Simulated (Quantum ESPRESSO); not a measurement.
# The (110) face of zinc-blende BN (14-atom slab): surface electronic structure

Aim: the bands that angle-resolved photoemission would see on the (110) face of zinc-blende BN (14-atom slab), and the vacuum level.

Calculated with Quantum ESPRESSO 7.5; DFT, PBEsol, plane waves, ultrasoft GBRV pseudopotentials, scalar-relativistic.

## Step 1: The starting structure

The cell holds 14 atoms: 7 N and 7 B. Its edges and angles: a = 2.556 Å, b = 3.615 Å, c = 21.969 Å, α = 90.0°, β = 90.0°, γ = 90.0°. It derives from BN. How the cell was made: stoichiometric; both faces alike; atomic planes: 7. Regions: L1, 2 atoms (1 B and 1 N); L2, 2 atoms (1 N and 1 B); L3, 2 atoms (1 N and 1 B); in, 4 atoms (2 B and 2 N); rest, 4 atoms (2 B and 2 N). Vacuum lies along c.

## Step 2: Relaxing the atoms

Levels and vacuum steps follow bond lengths, so the atoms are relaxed first. 6 atoms are held to stand for the bulk.

relax.in

```
&control
  calculation = 'relax'
  prefix = 'pes'
  outdir = './tmp'
  pseudo_dir = './pp'
  tprnfor = .true.
  nstep = 45
  forc_conv_thr = 0.00117
/
&system
  ibrav = 0
  nat = 14
  ntyp = 2
  ecutwfc = 40.0
  ecutrho = 200.0
  occupations = 'smearing'
  nbnd = 40
  smearing = 'fd'
  degauss = 0.00147
/
&electrons
  conv_thr = 8.4e-08
  mixing_beta = 0.3
  electron_maxstep = 120
  mixing_mode = 'local-TF'
/
&ions
/
ATOMIC_SPECIES
N 14.0070 n_pbesol_v1.2.uspp.F.UPF
B 10.8100 b_pbesol_v1.4.uspp.F.UPF
CELL_PARAMETERS angstrom
 2.556191014 0.000000000 0.000000000
 0.000000000 3.615000000 0.000000000
 0.000000000 0.000000000 21.968573042
ATOMIC_POSITIONS crystal
N 0.500000000 0.250000000 0.681363009
B 0.000000000 0.000000000 0.663155181
B 0.500000000 0.500000000 0.616356716
N 1.000000000 0.750000000 0.616356716
B 0.000000000 0.000000000 0.558178358 0 0 0
N 0.500000000 0.250000000 0.558178358 0 0 0
B 0.500000000 0.500000000 0.500000000 0 0 0
N 1.000000000 0.750000000 0.500000000 0 0 0
B 0.000000000 0.000000000 0.441821642 0 0 0
N 0.500000000 0.250000000 0.441821642 0 0 0
B 0.500000000 0.500000000 0.383643284
N 1.000000000 0.750000000 0.383643284
B 0.000000000 0.000000000 0.336844819
N 0.500000000 0.250000000 0.318636991
K_POINTS automatic
8 6 1 0 0 0
```

On the command line:

```bash
> OMP_NUM_THREADS=1 mpirun -n 4 pw.x -nk 4 -in relax.in > relax.out
```

Output:

```text
Program PWSCF v.7.5 starts

     This program is part of the open-source Quantum ESPRESSO suite
     for quantum simulation of materials; please cite
         "P. Giannozzi et al., J. Phys.:Condens. Matter 21 395502 (2009);
         "P. Giannozzi et al., J. Phys.:Condens. Matter 29 465901 (2017);
         "P. Giannozzi et al., J. Chem. Phys. 152 154105 (2020);
          URL
     in publications or presentations arising from this work. More details at

     Parallel version (MPI & OpenMP), running on       4 processor cores
     Number of MPI processes:                 4
     Threads/MPI process:                     1

     MPI processes distributed on     1 nodes
     11864 MiB available memory on the printing compute node when the environment starts

     Current dimensions of program PWSCF are:
     Max number of different atomic species (ntypx) = 10
     Max number of k-points (npk) =  40000
     Max angular momentum in pseudopotentials (lmaxx) =  4
     Message from routine setup:
     using ibrav=0 with symmetry is DISCOURAGED, use correct ibrav instead

     K-points division:     npool     =       4
     Subspace diagonalization in iterative solution of the eigenvalue problem:
     a serial algorithm will be used

     G-vector sticks info
     --------------------
     sticks:   dense  smooth     PW     G-vecs:    dense   smooth      PW
     Sum         523     417    137                65393    46827    8435

     Using Slab Decomposition

     bravais-lattice index     =            0
     lattice parameter (alat)  =       4.8305  a.u.
     unit-cell volume          =    1369.9353 (a.u.)^3
     number of atoms/cell      =           14
     number of atomic types    =            2
     number of electrons       =        56.00
     number of Kohn-Sham states=           40
     kinetic-energy cutoff     =      40.0000  Ry
     charge density cutoff     =     200.0000  Ry
     scf convergence threshold =      8.4E-08
     mixing beta               =       0.3000
     number of iterations used =            8  local-TF  mixing
     energy convergence thresh.=      1.0E-04
     force convergence thresh. =      1.2E-03
     Exchange-correlation= SLA  PW   PSX  PSC
                           (   1   4  10   8   0   0   0)
     nstep                     =           45

     celldm(1)=   4.830501  celldm(2)=   0.000000  celldm(3)=   0.000000
     celldm(4)=   0.000000  celldm(5)=   0.000000  celldm(6)=   0.000000

     crystal axes: (cart. coord. in units of alat)
               a(1) = (   1.000000   0.000000   0.000000 )
               a(2) = (   0.000000   1.414214   0.000000 )
               a(3) = (   0.000000   0.000000   8.594261 )

     reciprocal axes: (cart. coord. in units 2 pi/alat)
               b(1) = (  1.000000  0.000000  0.000000 )
               b(2) = (  0.000000  0.707107  0.000000 )
               b(3) = (  0.000000  0.000000  0.116357 )

     PseudoPot. # 1 for N  read from file:
     ./pp/n_pbesol_v1.2.uspp.F.UPF
     Pseudo is Ultrasoft + core correction, Zval =  5.0
     Generated by new atomic code, or converted to UPF format
     Using radial grid of  729 points,  4 beta functions with:
                l(1) =   0
                l(2) =   0
                l(3) =   1
                l(4) =   1
     Q(r) pseudized with  8 coefficients,  rinner =    0.900   0.900   0.900

     PseudoPot. # 2 for B  read from file:
     ./pp/b_pbesol_v1.4.uspp.F.UPF
     Pseudo is Ultrasoft + core correction, Zval =  3.0
     Generated by new atomic code, or converted to UPF format
     Using radial grid of  781 points,  4 beta functions with:
                l(1) =   0
                l(2) =   0
                l(3) =   1
                l(4) =   1
     Q(r) pseudized with  8 coefficients,  rinner =    1.100   1.100   1.100

     atomic species   valence    mass     pseudopotential
     N                 5.00    14.00700     N ( 1.00)
     B                 3.00    10.81000     B ( 1.00)

      4 Sym. Ops. (no inversion) found

   Cartesian axes

     site n.     atom                  positions (alat units)
         1        N      tau(   1) = (   0.5000000   0.3535534   5.8558116  )
         2        B      tau(   2) = (   0.0000000   0.0000000   5.6993288  )
         3        B      tau(   3) = (   0.5000000   0.7071068   5.2971306  )
         4        N      tau(   4) = (   1.0000000   1.0606602   5.2971306  )
         5        B      tau(   5) = (   0.0000000   0.0000000   4.7971306  )
         6        N      tau(   6) = (   0.5000000   0.3535534   4.7971306  )
         7        B      tau(   7) = (   0.5000000   0.7071068   4.2971306  )
         8        N      tau(   8) = (   1.0000000   1.0606602   4.2971306  )
         9        B      tau(   9) = (   0.0000000   0.0000000   3.7971306  )
        10        N      tau(  10) = (   0.5000000   0.3535534   3.7971306  )
        11        B      tau(  11) = (   0.5000000   0.7071068   3.2971306  )
        12        N      tau(  12) = (   1.0000000   1.0606602   3.2971306  )
        13        B      tau(  13) = (   0.0000000   0.0000000   2.8949323  )
        14        N      tau(  14) = (   0.5000000   0.3535534   2.7384495  )

     number of k points=    20  Fermi-Dirac smearing, width (Ry)=  0.0015
                       cart. coord. in units 2pi/alat
        k(    1) = (   0.0000000   0.0000000   0.0000000), wk =   0.0416667
        k(    2) = (   0.0000000   0.1178511   0.0000000), wk =   0.0833333
        k(    3) = (   0.0000000   0.2357023   0.0000000), wk =   0.0833333
        k(    4) = (   0.0000000  -0.3535534   0.0000000), wk =   0.0416667
        k(    5) = (   0.1250000   0.0000000   0.0000000), wk =   0.0833333
        k(    6) = (   0.1250000   0.1178511   0.0000000), wk =   0.1666667
        k(    7) = (   0.1250000   0.2357023   0.0000000), wk =   0.1666667
        k(    8) = (   0.1250000  -0.3535534   0.0000000), wk =   0.0833333
        k(    9) = (   0.2500000   0.0000000   0.0000000), wk =   0.0833333
        k(   10) = (   0.2500000   0.1178511   0.0000000), wk =   0.1666667
        k(   11) = (   0.2500000   0.2357023   0.0000000), wk =   0.1666667
        k(   12) = (   0.2500000  -0.3535534   0.0000000), wk =   0.0833333
        k(   13) = (   0.3750000   0.0000000   0.0000000), wk =   0.0833333
        k(   14) = (   0.3750000   0.1178511   0.0000000), wk =   0.1666667
        k(   15) = (   0.3750000   0.2357023   0.0000000), wk =   0.1666667
        k(   16) = (   0.3750000  -0.3535534   0.0000000), wk =   0.0833333
        k(   17) = (  -0.5000000   0.0000000   0.0000000), wk =   0.0416667
[...]
k = 0.3750 0.2357 0.0000 (  5899 PWs)   bands (ev):

[...]
k = 0.3750-0.3536 0.0000 (  5900 PWs)   bands (ev):

[...]
k =-0.5000 0.0000 0.0000 (  5834 PWs)   bands (ev):

[...]
k =-0.5000 0.1179 0.0000 (  5854 PWs)   bands (ev):

[...]
k =-0.5000 0.2357 0.0000 (  5904 PWs)   bands (ev):

[...]
k =-0.5000-0.3536 0.0000 (  5888 PWs)   bands (ev):

[...]
the Fermi energy is     2.2214 ev

!    total energy              =    -186.26833259 Ry
[...]
smearing contrib. (-TS)   =      -0.00000000 Ry
     internal energy E=F+TS    =    -186.26833259 Ry

     The total energy is F=E-TS. E is the sum of the following terms:
     one-electron contribution =   -2899.35400396 Ry
     hartree contribution      =    1469.03690697 Ry
     xc contribution           =     -58.92420991 Ry
     ewald contribution        =    1302.97297432 Ry

     convergence has been achieved in  13 iterations

[...]
Forces acting on atoms (cartesian axes, Ry/au):

[...]
atom    7 type  2   force =     0.00000000   -0.00615700    0.00000000
     atom    8 type  1   force =     0.00000000   -0.00732389    0.00000000
     atom    9 type  2   force =     0.00000000    0.00330460    0.00921041
     atom   10 type  1   force =     0.00000000   -0.00377583   -0.00894474
     atom   11 type  2   force =     0.00000000    0.00116808    0.00451473
     atom   12 type  1   force =     0.00000000    0.00269048    0.00356188
     atom   13 type  2   force =     0.00000000    0.00228967    0.00468223
     atom   14 type  1   force =     0.00000000    0.00106344    0.00042168

     Total force =     0.011845     Total SCF correction =     0.000068
     Energy error            =      5.7E-04 Ry
     Gradient error          =      4.7E-03 Ry/Bohr

     number of scf cycles    =   6
     number of bfgs steps    =   5

     energy             old  =    -186.2677591620 Ry
     energy             new  =    -186.2683325879 Ry

     CASE: energy            _new < energy            _old

     new trust radius        =       0.0099545395 bohr
     new conv_thr            =       0.0000000034 Ry

ATOMIC_POSITIONS (crystal)
N                0.5000000000        0.2302791107        0.6745972644
B               -0.0000000000        0.0463324412        0.6650203392
B                0.5000000000        0.4983120880        0.6193164312
N                1.0000000000        0.7407126634        0.6181765364
B                0.0000000000        0.0000000000        0.5581783580    0   0   0
N                0.5000000000        0.2500000000        0.5581783580    0   0   0
B                0.5000000000        0.5000000000        0.5000000000    0   0   0
N                1.0000000000        0.7500000000        0.5000000000    0   0   0
B                0.0000000000        0.0000000000        0.4418216420    0   0   0
N                0.5000000000        0.2500000000        0.4418216420    0   0   0
B                0.5000000000        0.4983120880        0.3806835688
N                1.0000000000        0.7407126634        0.3818234636
B                0.0000000000        0.0463324412        0.3349796608
N                0.5000000000        0.2302791107        0.3254027356

     XML data file
     NEW-OLD atomic charge density approx. for the potential

[...]
per-process dynamical memory:    83.5 Mb

     Self-consistent Calculation

[...]
Threshold (ethr) on eigenvalues was too large:
     Diagonalizing with lowered threshold

[...]
total energy              =    -186.26848756 Ry
     estimated scf accuracy    <       0.00000195 Ry

     iteration #  4     ecut=    40.00 Ry     beta= 0.30
     Davidson diagonalization with overlap
     ethr =  3.48E-09,  avg # of iterations =  2.0

     negative rho (up, down):  4.396E-04 0.000E+00

     total cpu time spent up to now is      211.9 secs

     total energy              =    -186.26848756 Ry
     estimated scf accuracy    <       0.00000134 Ry

     iteration #  5     ecut=    40.00 Ry     beta= 0.30
     Davidson diagonalization with overlap
     ethr =  2.40E-09,  avg # of iterations =  2.0

     negative rho (up, down):  4.359E-04 0.000E+00

     total cpu time spent up to now is      213.9 secs

     total energy              =    -186.26848758 Ry
     estimated scf accuracy    <       0.00000045 Ry

     iteration #  6     ecut=    40.00 Ry     beta= 0.30
     Davidson diagonalization with overlap
     ethr =  8.02E-10,  avg # of iterations =  2.0

     negative rho (up, down):  4.285E-04 0.000E+00

     total cpu time spent up to now is      216.0 secs

     total energy              =    -186.26848755 Ry
     estimated scf accuracy    <       0.00000043 Ry

     iteration #  7     ecut=    40.00 Ry     beta= 0.30
     Davidson diagonalization with overlap
     ethr =  7.72E-10,  avg # of iterations =  1.6

     negative rho (up, down):  4.281E-04 0.000E+00

     total cpu time spent up to now is      217.9 secs

     total energy              =    -186.26848757 Ry
     estimated scf accuracy    <       0.00000008 Ry

     iteration #  8     ecut=    40.00 Ry     beta= 0.30
     Davidson diagonalization with overlap
     ethr =  1.48E-10,  avg # of iterations =  1.3

     negative rho (up, down):  4.264E-04 0.000E+00

     total cpu time spent up to now is      219.8 secs

     total energy              =    -186.26848757 Ry
     estimated scf accuracy    <       0.00000005 Ry

     iteration #  9     ecut=    40.00 Ry     beta= 0.30
     Davidson diagonalization with overlap
     ethr =  8.59E-11,  avg # of iterations =  2.0

     negative rho (up, down):  4.264E-04 0.000E+00

     total cpu time spent up to now is      221.8 secs

     total energy              =    -186.26848757 Ry
     estimated scf accuracy    <       0.00000002 Ry

     iteration # 10     ecut=    40.00 Ry     beta= 0.30
     Davidson diagonalization with overlap
     ethr =  2.73E-11,  avg # of iterations =  2.0

     negative rho (up, down):  4.291E-04 0.000E+00

     total cpu time spent up to now is      223.9 secs

     total energy              =    -186.26848756 Ry
     estimated scf accuracy    <          4.0E-09 Ry

     iteration # 11     ecut=    40.00 Ry     beta= 0.30
     Davidson diagonalization with overlap
     ethr =  7.10E-12,  avg # of iterations =  2.0

     negative rho (up, down):  4.333E-04 0.000E+00

     total cpu time spent up to now is      225.9 secs

     End of self-consistent calculation

          k = 0.0000 0.0000 0.0000 (  5827 PWs)   bands (ev):

[...]
k = 0.0000 0.1179 0.0000 (  5836 PWs)   bands (ev):

[...]
k = 0.0000 0.2357 0.0000 (  5842 PWs)   bands (ev):

[...]
k = 0.0000-0.3536 0.0000 (  5810 PWs)   bands (ev):

[...]
k = 0.1250 0.0000 0.0000 (  5841 PWs)   bands (ev):

[...]
k = 0.1250 0.1179 0.0000 (  5821 PWs)   bands (ev):

[...]
7.6889   8.6312   8.6965   8.9957   9.0403   9.7240  10.0752  10.1991

          k = 0.1250 0.2357 0.0000 (  5817 PWs)   bands (ev):

   -18.4671 -17.7501 -16.5989 -16.0659 -15.5914 -15.0281 -14.8622  -9.0546
    -8.9238  -7.4217  -6.9802  -6.1498  -4.7989  -4.5927  -4.3158  -4.0939
    -3.5241  -3.3575  -2.9658  -2.8452  -2.5681  -2.5219  -2.3466  -2.0275
    -1.4472  -0.8771   0.3162   0.5056   5.3104   5.5446   7.6789   8.4119
     8.5466   9.3297   9.4781   9.7526   9.9463   9.9577  10.6145  10.6794

          k = 0.1250-0.3536 0.0000 (  5844 PWs)   bands (ev):

   -17.5010 -17.3363 -16.9226 -16.6014 -16.0565 -15.4182 -14.9384  -9.3482
    -9.1299  -7.3610  -7.2549  -5.5031  -5.2146  -4.6560  -4.0649  -3.7697
    -3.5391  -3.3045  -2.9892  -2.7631  -2.3881  -2.1
```

Wall time 5.3 min (4 MPI ranks of Arm Neoverse V1, shared host).

The steps of the relaxation:

| step | energy less that of the first step (eV) | largest force (eV/Å) |
| --- | --- | --- |
| 1 | 0.0000 | 9.4482 |
| 2 | -2.1556 | 3.2747 |
| 3 | -2.4752 | 1.3860 |
| 4 | -2.5949 | 0.5395 |
| 5 | -2.6136 | 0.2326 |
| 6 | -2.6214 | 0.2516 |
| 7 | -2.6235 | 0.2871 |
| 8 | -2.6257 | 0.3229 |
| 9 | -2.6278 | 0.3747 |
| 10 | -2.6282 | 0.3848 |
| 11 | -2.6284 | 0.3812 |

The atoms that moved most (Å):

| atom | dx | dy | dz | length |
| --- | --- | --- | --- | --- |
| B13 | 0.000 | 0.178 | -0.028 | 0.180 |
| B2 | 0.000 | 0.178 | 0.028 | 0.180 |
| N14 | 0.000 | -0.062 | 0.160 | 0.171 |
| N1 | 0.000 | -0.062 | -0.160 | 0.171 |
| B3 | 0.000 | 0.000 | 0.051 | 0.051 |
| B11 | 0.000 | 0.000 | -0.051 | 0.051 |
| N4 | 0.000 | -0.026 | 0.030 | 0.039 |
| N12 | 0.000 | -0.026 | -0.030 | 0.039 |

Final coordinates:

```cif
data_structure
_symmetry_space_group_name_H-M 'P 1'
_symmetry_Int_Tables_number 1
_cell_length_a 2.5562
_cell_length_b 3.6150
_cell_length_c 21.9686
_cell_angle_alpha 90.000
_cell_angle_beta 90.000
_cell_angle_gamma 90.000
_cell_volume 203.00
loop_
_atom_site_label
_atom_site_type_symbol
_atom_site_fract_x
_atom_site_fract_y
_atom_site_fract_z
_atom_site_occupancy
N1 N 0.50000 0.23278 0.67410 1
B2 B 0.00000 0.04912 0.66443 1
B3 B 0.50000 0.50002 0.61868 1
N4 N 0.00000 0.74281 0.61771 1
B5 B 0.00000 0.00000 0.55818 1
N6 N 0.50000 0.25000 0.55818 1
B7 B 0.50000 0.50000 0.50000 1
N8 N 0.00000 0.75000 0.50000 1
B9 B 0.00000 0.00000 0.44182 1
N10 N 0.50000 0.25000 0.44182 1
B11 B 0.50000 0.50002 0.38132 1
N12 N 0.00000 0.74281 0.38229 1
B13 B 0.00000 0.04912 0.33557 1
N14 N 0.50000 0.23278 0.32590 1
```

A gap read on the k-mesh alone can miss the band edges.

Numbers from this step:

- free energy: -2534.3167 eV
- Fermi energy: 2.284 eV
- gap on the k-mesh: 2.194 eV

The relaxation ends 188 meV an atom lower, with a reported largest force of 0.38 eV/Å.

(Part 1 of 6 ends here.)

[Logs are printed without paths, hosts, clocks, repeated set-up lines and the standing remarks that a program may print on its own settings, such as how far it seeks lower states.]

[Hosts, paths, dates, database ids (printed as entryN), source tags and the programs' standing remarks are cut or masked in the printed files.]

[Maps of the electrostatic potential energy from the unnamed code leave out the sawtooth potential of an applied field or a dipole correction, so their vacuum need not be flat; work functions include it.]
